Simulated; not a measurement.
**Changing one interface of Al/LiH/Al**

The clean Al/LiH/Al junction against two with a changed interface. Both electrodes are Al fcc(111); the barrier is LiH rock salt(111) (H and H faces). In the first transport cell, after relaxation, the nearest pair of electrode and barrier is Al–H at 2.28 Å, at a slant, at the lower face and Al–H at 2.28 Å, at a slant, at the upper one. Added layers are forced onto the same net, whatever their own spacing. All share a net of side 2.835 Å, which strains the lower electrode by -0.8 % and the barrier by +0.0 %, against typed lattice constants near PBE's. The first steps treat the bulk electrodes alone.

Method: PBE DFT, plane waves, PAW files, in the first sound run; inputs show where later runs differ.

## Step 1: Starting point

Symmetry: R-3m, No. 166, trigonal system. The conventional cell has a = 2.835 Å, b = 2.835 Å, c = 7.035 Å, α = 90.00°, β = 90.00°, γ = 120.00°. Al has 12 Al at 2.83 to 2.86 Å nearest.

## Step 2: Layer spacing of the electrode

The electrode is held to the junction's net and relaxed along the normal; its spacing is used for the ideal lead layers.

Contents of input.yaml:

```yaml
crystal:
  lattice:
    - [2.835, 0.0, 0.0]
    - [-1.4175, 2.4551820197, 0.0]
    - [0.0, 0.0, 7.0347125518]
  atoms:
    - { symbol: Al, position: [0.0, 0.0, 0.0] }
    - { symbol: Al, position: [0.3333333333, 0.6666666667, 0.3333333333] }
    - { symbol: Al, position: [0.6666666667, 0.3333333333, 0.6666666667] }
kpoints:
  mp_grid: { grid: [18, 18, 4] }
scf:
  occupations: { method: fermi_dirac, width: 0.1 }
  max_iter: 150
hamiltonian:
  xc: pbe
relax:
  f_tol: 0.01
  max_steps: 40
  cell: { fix: [a, b, angles] }
```

Started as:

```sh
$ dft run input.yaml --threads 4 --pin off --max-ram 10240MiB --backend cpu --events-out ev --progress --plain --runs-dir out
```

Numbers of over 12 decimals in the logs are rounded to 6 here.

The log of the run:

```text
Engine: dft, aarch64-unknown-linux-gnu
Pseudopotentials: kind: paw
Pseudopotential: Al, paw, valence charge 3, recommended cutoff 420 eV (normal), Al.paw
Functional definition: PBE
  parameter kappa = 0.804
  parameter beta = 0.066725
  exchange = pbe_x(kappa = kappa, mu = beta*pi^2/3)
  correlation = pbe_c(beta = beta)
Crystal: 3 atoms, lattice volume = 48.965 Å³
Basis set: ecut = 420 eV, 959 PW (Γ), exchange–correlation on 40×40×96 points (8 copies of the dense FFT grid, shifted against one another)
Bands: 9, of which v1, the nominal top of the filled ones, is band 5 counted from 1 (4 counted from 0)
Symmetry: 36 space group operations
Space group: R-3m (ITA 166), of the structure as read, at distance tolerance 3.7e-5 Å
k-points: 138 of 1296
Non-local potential: Al, projectors of the file, l = 0: 2, l = 1: 2, l = 2: 1
PAW form: soft (Blöchl's): semilocal exchange-correlation on the pseudo side does not see the compensation charge
PAW one-centre angular grid: Al, 110 points (default); XC on 64 Gauss nodes
Initial density: superposition of atomic densities (neutral atoms: chi_scale 0, normalization atom), corrected by the library's trained network
Initial wavefunctions: pseudopotential atomic-orbital guess
Functional: x = pbe(κ = 0.804, μ = 0.219515), c = pbe(β = 0.066725)
SCF iter   1: F=—  HF=-1612.529480 eV  |F-HF|=—  |Δ(HF+E_count)|=         —  Δρ=5.17e-4  dr2=5.62e-5  ethr=1.77e-3  ⟨swp⟩=5.8  Hψ=22300  notcnv=0  defer=23
automatic band count: the SCF goes on with 13 bands, as 9 were too few: the levels above may hold too much charge
preconditioner: auto → none  [metal: Δε(μ)=0.017 eV  Ē_g=10.432 eV  σ=0.100 eV  W_gap=0.04  n_scr=4 (ndim 8)  ℏωp=15.9 eV  f_vac=0.000  D(μ)=1.16/eV (n_scr^D=4)  sad-step TF]
SCF iter   2: F=—  HF=-1612.529583 eV  |F-HF|=—  |Δ(HF+E_count)|=   1.03e-4  Δρ=2.95e-4  dr2=1.99e-5  ethr=6.24e-7  ⟨swp⟩=2.0  Hψ=3314  notcnv=0  defer=24
iter 3 did not close the SCF: its close was put off for the readings that it lacked (scf_convergence_deferred on its scf_iter line)
SCF iter   3: F=-1612.529613 eV  HF=-1612.529613 eV  |F-HF|=2.49e-8  |Δ(HF+E_count)|=   2.98e-5  Δρ=1.52e-5  dr2=7.29e-8  ethr=2.21e-7  ⟨swp⟩=1.8  Hψ=1989  notcnv=0  defer=24
iter 4 did not close the SCF: its close was put off for the readings that it lacked (scf_convergence_deferred on its scf_iter line)
SCF iter   4: F=-1612.529613 eV  HF=-1612.529613 eV  |F-HF|=2.16e-9  |Δ(HF+E_count)|=   2.39e-8  Δρ=2.04e-6  dr2=6.88e-10  ethr=8.10e-10  ⟨swp⟩=2.2  Hψ=2175  notcnv=0  defer=24
iter 5 did not close the SCF: its close was put off for the readings that it lacked (scf_convergence_deferred on its scf_iter line)
SCF iter   5: F=-1612.529613 eV  HF=-1612.529613 eV  |F-HF|=4.77e-12  |Δ(HF+E_count)|=   2.19e-9  Δρ=3.09e-7  dr2=2.92e-11  ethr=7.64e-12  ⟨swp⟩=2.0  Hψ=2203  notcnv=0  defer=24
SCF iter   6: F=-1612.529613 eV  HF=-1612.529613 eV  |F-HF|=6.82e-13  |Δ(HF+E_count)|=  6.14e-12  Δρ=2.23e-8  dr2=2.45e-13  ethr=1.00e-12  ⟨swp⟩=1.0  Hψ=3884  notcnv=0
SCF 1 converged in 6 iterations: F = -1612.529613 eV  dr2 = 2.45e-13
  greatest PAW one-centre occupation: 0.446 electrons in one spin orbital (limit 2), on the Al atom at site 2 (counted from 0), in its partial waves of l = 0
relax step   1: F+E_penalty+E_count = -1612.52961326 eV  Δ(F+E_penalty+E_count) = +0.000e0 eV  max|allowed force component| = 2.879e-27 eV/Å  Δτ_max = 0.0000 Å  P = +0.871 GPa  Ω = 48.965 Å³  fix = [a, b, alpha, beta, gamma]  reactions: a +1.618, b +1.618 GPa  (6 SCF iters, dr2 threshold 1.00e-7 eV, accepted)
Crystal: 3 atoms, lattice volume = 48.756 Å³
Basis set: ecut = 420 eV, 947 PW (Γ), exchange–correlation on 40×40×96 points (8 copies of the dense FFT grid, shifted against one another)
Bands: 13, of which v1, the nominal top of the filled ones, is band 5 counted from 1 (4 counted from 0)
Initial density: handed on by an earlier stage of this run
Initial wavefunctions: those handed on with the density
iter 1 solved again at ethr=4.77e-7 eV; its pass at ethr=3.10e-3 eV (dr2=4.29e-5 eV) is discarded
SCF iter   1: F=—  HF=-1612.530034 eV  |F-HF|=—  |Δ(HF+E_count)|=         —  Δρ=2.78e-4  dr2=4.46e-5  ethr=4.77e-7  ⟨swp⟩=2.4  Hψ=12282  notcnv=0
preconditioner: auto → none  [metal: Δε(μ)=0.010 eV  Ē_g=10.461 eV  σ=0.100 eV  W_gap=0.03  n_scr=4 (ndim 8)  ℏωp=16.0 eV  f_vac=0.000  D(μ)=1.17/eV (n_scr^D=4)]
SCF iter   2: F=—  HF=-1612.530063 eV  |F-HF|=—  |Δ(HF+E_count)|=   2.95e-5  Δρ=1.14e-4  dr2=7.32e-6  ethr=4.77e-7  ⟨swp⟩=1.0  Hψ=1794  notcnv=0
iter 3 did not close the SCF: its close was put off for the readings that it lacked (scf_convergence_deferred on its scf_iter line)
SCF iter   3: F=-1612.530060 eV  HF=-1612.530060 eV  |F-HF|=1.21e-8  |Δ(HF+E_count)|=   3.70e-6  Δρ=5.38e-6  dr2=1.16e-8  ethr=8.13e-8  ⟨swp⟩=1.0  Hψ=1804  notcnv=0
iter 4 did not close the SCF: its close was put off for the readings that it lacked (scf_convergence_deferred on its scf_iter line)
SCF iter   4: F=-1612.530060 eV  HF=-1612.530060 eV  |F-HF|=3.64e-12  |Δ(HF+E_count)|=   1.42e-8  Δρ=5.31e-7  dr2=1.06e-10  ethr=1.29e-10  ⟨swp⟩=2.3  Hψ=2402  notcnv=0
iter 5 did not close the SCF: its close was put off for the readings that it lacked (scf_convergence_deferred on its scf_iter line)
SCF iter   5: F=-1612.530060 eV  HF=-1612.530060 eV  |F-HF|=1.59e-12  |Δ(HF+E_count)|=  8.19e-12  Δρ=7.83e-8  dr2=1.27e-12  ethr=1.18e-12  ⟨swp⟩=1.3  Hψ=1896  notcnv=0
SCF iter   6: F=-1612.530060 eV  HF=-1612.530060 eV  |F-HF|=6.82e-13  |Δ(HF+E_count)|=  9.09e-13  Δρ=3.67e-9  dr2=4.84e-15  ethr=1.00e-12  ⟨swp⟩=1.0  Hψ=4141  notcnv=0
SCF 2 converged in 6 iterations: F = -1612.530060 eV  dr2 = 4.84e-15
relax step   2: F+E_penalty+E_count = -1612.53005969 eV  Δ(F+E_penalty+E_count) = -4.464e-4 eV  max|allowed force component| = 2.409e-27 eV/Å  Δτ_max = 0.0000 Å  P = +1.219 GPa  Ω = 48.756 Å³  energy of the carried Pulay correction = +9.591e-5 eV  fix = [a, b, alpha, beta, gamma]  reactions: a +1.783, b +1.783 GPa  (6 SCF iters, dr2 threshold 3.00e-7 eV, accepted)
Crystal: 3 atoms, lattice volume = 48.782 Å³
iter 1 solved again at ethr=6.97e-9 eV; its pass at ethr=3.10e-3 eV (dr2=6.27e-7 eV) is discarded
SCF iter   1: F=—  HF=-1612.530010 eV  |F-HF|=—  |Δ(HF+E_count)|=         —  Δρ=3.36e-5  dr2=6.49e-7  ethr=6.97e-9  ⟨swp⟩=2.5  Hψ=11949  notcnv=0
preconditioner: auto → none  [metal: Δε(μ)=0.008 eV  Ē_g=10.458 eV  σ=0.100 eV  W_gap=0.02  n_scr=4 (ndim 8)  ℏωp=15.9 eV  f_vac=0.000  D(μ)=1.17/eV (n_scr^D=4)]
SCF iter   2: F=—  HF=-1612.530055 eV  |F-HF|=—  |Δ(HF+E_count)|=   4.46e-5  Δρ=1.52e-5  dr2=1.32e-7  ethr=6.97e-9  ⟨swp⟩=2.1  Hψ=2385  notcnv=0
iter 3 did not close the SCF: its close was put off for the readings that it lacked (scf_convergence_deferred on its scf_iter line)
SCF iter   3: F=-1612.530055 eV  HF=-1612.530055 eV  |F-HF|=4.36e-10  |Δ(HF+E_count)|=   6.38e-8  Δρ=1.63e-6  dr2=1.41e-9  ethr=1.46e-9  ⟨swp⟩=1.2  Hψ=1931  notcnv=0
iter 4 did not close the SCF: its close was put off for the readings that it lacked (scf_convergence_deferred on its scf_iter line)
SCF iter   4: F=-1612.530055 eV  HF=-1612.530055 eV  |F-HF|=1.30e-11  |Δ(HF+E_count)|=  3.67e-10  Δρ=3.83e-7  dr2=5.83e-11  ethr=1.57e-11  ⟨swp⟩=1.7  Hψ=2123  notcnv=0
iter 5 did not close the SCF: its close was put off for the readings that it lacked (scf_convergence_deferred on its scf_iter line)
SCF iter   5: F=-1612.530055 eV  HF=-1612.530055 eV  |F-HF|=2.27e-13  |Δ(HF+E_count)|=  1.11e-11  Δρ=3.10e-8  dr2=3.75e-13  ethr=1.00e-12  ⟨swp⟩=1.0  Hψ=1794  notcnv=0
SCF iter   6: F=-1612.530055 eV  HF=-1612.530055 eV  |F-HF|=4.55e-13  |Δ(HF+E_count)|=  2.27e-13  Δρ=5.99e-9  dr2=1.13e-14  ethr=1.00e-12  ⟨swp⟩=1.0  Hψ=4140  notcnv=0
SCF 3 converged in 6 iterations: F = -1612.530055 eV  dr2 = 1.13e-14
relax step   3: F+E_penalty+E_count = -1612.53005481 eV  Δ(F+E_penalty+E_count) = +4.878e-6 eV  max|allowed force component| = 2.378e-27 eV/Å  Δτ_max = 0.0000 Å  P = +1.175 GPa  Ω = 48.782 Å³  energy of the carried Pulay correction = +8.390e-5 eV  fix = [a, b, alpha, beta, gamma]  reactions: a +1.762, b +1.762 GPa  (6 SCF iters, dr2 threshold 1.99e-8 eV, accepted)
Initial wavefunctions: pseudopotential atomic-orbital guess (no wavefunctions were taken with the density)
iter 1 solved again at ethr=7.18e-10 eV; its pass at ethr=3.10e-3 eV (dr2=6.46e-8 eV) is discarded
SCF iter   1: F=—  HF=-1612.529928 eV  |F-HF|=—  |Δ(HF+E_count)|=         —  Δρ=5.28e-6  dr2=3.27e-9  ethr=7.18e-10  ⟨swp⟩=3.2  Hψ=17107  notcnv=0
SCF iter   2: F=—  HF=-1612.529973 eV  |F-HF|=—  |Δ(HF+E_count)|=   4.47e-5  Δρ=2.31e-6  dr2=8.69e-10  ethr=3.64e-11  ⟨swp⟩=2.9  Hψ=2867  notcnv=0
SCF iter   3: F=—  HF=-1612.529973 eV  |F-HF|=—  |Δ(HF+E_count)|=  8.97e-10  Δρ=1.51e-6  dr2=2.96e-10  ethr=9.66e-12  ⟨swp⟩=1.0  Hψ=1794  notcnv=0
iter 4 did not close the SCF: its close was put off for the readings that it lacked (scf_convergence_deferred on its scf_iter line)
SCF iter   4: F=-1612.529973 eV  HF=-1612.529973 eV  |F-HF|=1.36e-12  |Δ(HF+E_count)|=  8.64e-10  Δρ=1.70e-7  dr2=1.29e-11  ethr=3.29e-12  ⟨swp⟩=2.1  Hψ=2433  notcnv=0
iter 5 did not close the SCF: its close was put off for the readings that it lacked (scf_convergence_deferred on its scf_iter line)
SCF iter   5: F=-1612.529973 eV  HF=-1612.529973 eV  |F-HF|=6.82e-13  |Δ(HF+E_count)|=  2.27e-13  Δρ=8.00e-8  dr2=2.52e-12  ethr=1.00e-12  ⟨swp⟩=1.0  Hψ=1794  notcnv=0
iter 6 did not close the SCF: its close was put off for the readings that it lacked (scf_convergence_deferred on its scf_iter line)
SCF iter   6: F=-1612.529973 eV  HF=-1612.529973 eV  |F-HF|=6.82e-13  |Δ(HF+E_count)|=  9.09e-13  Δρ=3.69e-8  dr2=5.08e-13  ethr=1.00e-12  ⟨swp⟩=1.0  Hψ=1794  notcnv=0
iter 7 did not close the SCF: its close was put off for the readings that it lacked (scf_convergence_deferred on its scf_iter line)
SCF iter   7: F=-1612.529973 eV  HF=-1612.529973 eV  |F-HF|=2.27e-13  |Δ(HF+E_count)|=  9.09e-13  Δρ=1.08e-8  dr2=4.30e-14  ethr=1.00e-12  ⟨swp⟩=1.0  Hψ=1795  notcnv=0
SCF iter   8: F=-1612.529973 eV  HF=-1612.529973 eV  |F-HF|=2.27e-13  |Δ(HF+E_count)|=  2.27e-13  Δρ=1.80e-9  dr2=1.20e-15  ethr=1.00e-12  ⟨swp⟩=2.0  Hψ=4760  notcnv=0
SCF 4 converged in 8 iterations: F = -1612.529973 eV  dr2 = 1.20e-15
relax step   4: F+E_penalty+E_count = -1612.52997297 eV  Δ(F+E_penalty+E_count) = +8.184e-5 eV  max|allowed force component| = 3.496e-27 eV/Å  Δτ_max = 0.0000 Å  P = +1.172 GPa  Ω = 48.782 Å³  fix = [a, b, alpha, beta, gamma]  reactions: a +1.761, b +1.761 GPa  stress off target by 5.73e-3 GPa on what of the cell is left free  SCF on the basis re-selected at this cell (its energy is not comparable with the rows above)  (8 SCF iters)
basis re-selected at this cell: Δ(F+E_penalty+E_count) = +8.184e-5 eV, ΔP = -0.002 GPa vs the last step (what re-selecting the basis moved, of the pressure what is left beyond the Pulay correction that the steps carried, after the strain that the cell walked since its last selection, with what the two solves' SCF thresholds leave and, on support functions, any second-order correction that the steps lacked; it is no m [...]
SCF converged after 8 iterations
Free energy (F): -1612.529973 eV
Harris-Foulkes:  -1612.529973 eV  (|F-HF|=2.27e-13)
Internal energy: -1612.491293 eV  (E = F + TS)
E sigma→0 (E₀):  -1612.510633 eV
Entropy (-TS):   -0.038680 eV (-12.893 meV/atom)
Fermi energy:    8.100079 eV
--- Per-component energies (eV) ---
  E_band       = 32.727940
  E_kinetic    = 68.988076
  E_local      = 30.365259  (includes V_loc(G=0)·N_el)
  E_nonlocal   = 31.018917
  E_hartree    = 0.322887
  E_xc         = -119.482600
  E_vxc        = -87.247141  (∫ρ·V_xc dr)
  E_paw        = -1402.085379  (= ΣΔE_a)
  E_vpaw       = -11.042939  (= ΣTr[D̂ρ^β])
  E_aug_tail   = -0.000007  (compensation charges beyond the density's cutoff)
  E_ewald      = -221.618446
  E_smearing   = -0.038680  (= −TS)
  E_closure    = 0.000000  (closes the sum)
  Σ components = -1612.529973   (vs F -1612.529973, Δ=0.00e0)
--- Forces (eV/Å), atoms counted from 1 ---
  atom   1  Al     0.00000000    -0.00000000     0.00000000
  atom   2  Al     0.00000000     0.00000000     0.00000000
  atom   3  Al    -0.00000000     0.00000000     0.00000000
  max |Σ_I F_I| component: 5.24e-27 eV/Å
--- Stress (GPa, compression-positive) ---
        1.761180      -0.000000       0.000000
       -0.000000       1.761180      -0.000000
        0.000000      -0.000000      -0.005727
  P = ⅓ Tr σ = 1.1722 GPa (11.722 kbar)
--- Relaxed structure (3 steps of the walk, 3 accepted, 1 SCFs on fresh bases) ---
  F+E_penalty+E_count = -1612.52997297 eV   max|allowed force component| = 3.496e-27 eV/Å   (the final SCF, on the basis selected at the relaxed cell)
  cell:  # Å, volume = 48.7825 Å³
    - [2.835000, 0, 0]
    - [-1.417500, 2.455182, 0]
    - [0, 0, 7.008530]
  atoms:
    - { symbol: Al, position: [0, 0, 0] }
    - { symbol: Al, position: [0.333333, 0.666667, 0.333333] }
    - { symbol: Al, position: [0.666667, 0.333333, 0.666667] }
```

It took 5 s on 4 threads of Arm Neoverse V1, shared host; peak memory 0.32 GiB; 17 s of CPU time.

The steps of the relaxation:

| step | energy less that of the first step (eV) | largest force component (eV/Å) | pressure (GPa) | volume (Å³) |
| --- | --- | --- | --- | --- |
| 1 | 0.0000 | 0.0000 | 0.87 | 48.96 |
| 2 | -0.0004 | 0.0000 | 1.22 | 48.76 |
| 3 | -0.0004 | 0.0000 | 1.17 | 48.78 |
| 4* | -0.0004 | 0.0000 | 1.17 | 48.78 |

Relaxation steps marked * repeat the geometry before them on a plane-wave basis chosen anew for their cell, so energy and pressure can jump there.

Forces are held to the 36 operations that the run works with; a distortion that breaks them can't arise in this run.

| conventional cell, symmetrised | before | after | change |
| --- | --- | --- | --- |
| a (Å) | 2.835 | 2.835 | -0.0 % |
| b (Å) | 2.835 | 2.835 | -0.0 % |
| c (Å) | 7.035 | 7.009 | -0.4 % |
| volume (Å³/atom) | 16.32 | 16.26 | -0.4 % |

Final coordinates:

```cif
data_structure
_symmetry_space_group_name_H-M 'P 1'
_symmetry_Int_Tables_number 1
_cell_length_a 2.8350
_cell_length_b 2.8350
_cell_length_c 7.0085
_cell_angle_alpha 90.000
_cell_angle_beta 90.000
_cell_angle_gamma 120.000
_cell_volume 48.78
loop_
_atom_site_label
_atom_site_type_symbol
_atom_site_fract_x
_atom_site_fract_y
_atom_site_fract_z
_atom_site_occupancy
Al1 Al 0.00000 0.00000 0.00000 1
Al2 Al 0.33333 0.66667 0.33333 1
Al3 Al 0.66667 0.33333 0.66667 1
```

This step gave:

- free energy: -1612.5300 eV
- Fermi energy: 8.100 eV
- pressure: 1.172 GPa

(Part 1 of 6 ends here.)

[Logs are printed without paths, hosts, clocks, repeated set-up lines and the standing remarks that a program may print on its own settings, such as how far it seeks lower states.]

[Hosts, paths, dates, database ids (printed as entryN), source tags and the programs' standing remarks are cut or masked in the printed files.]
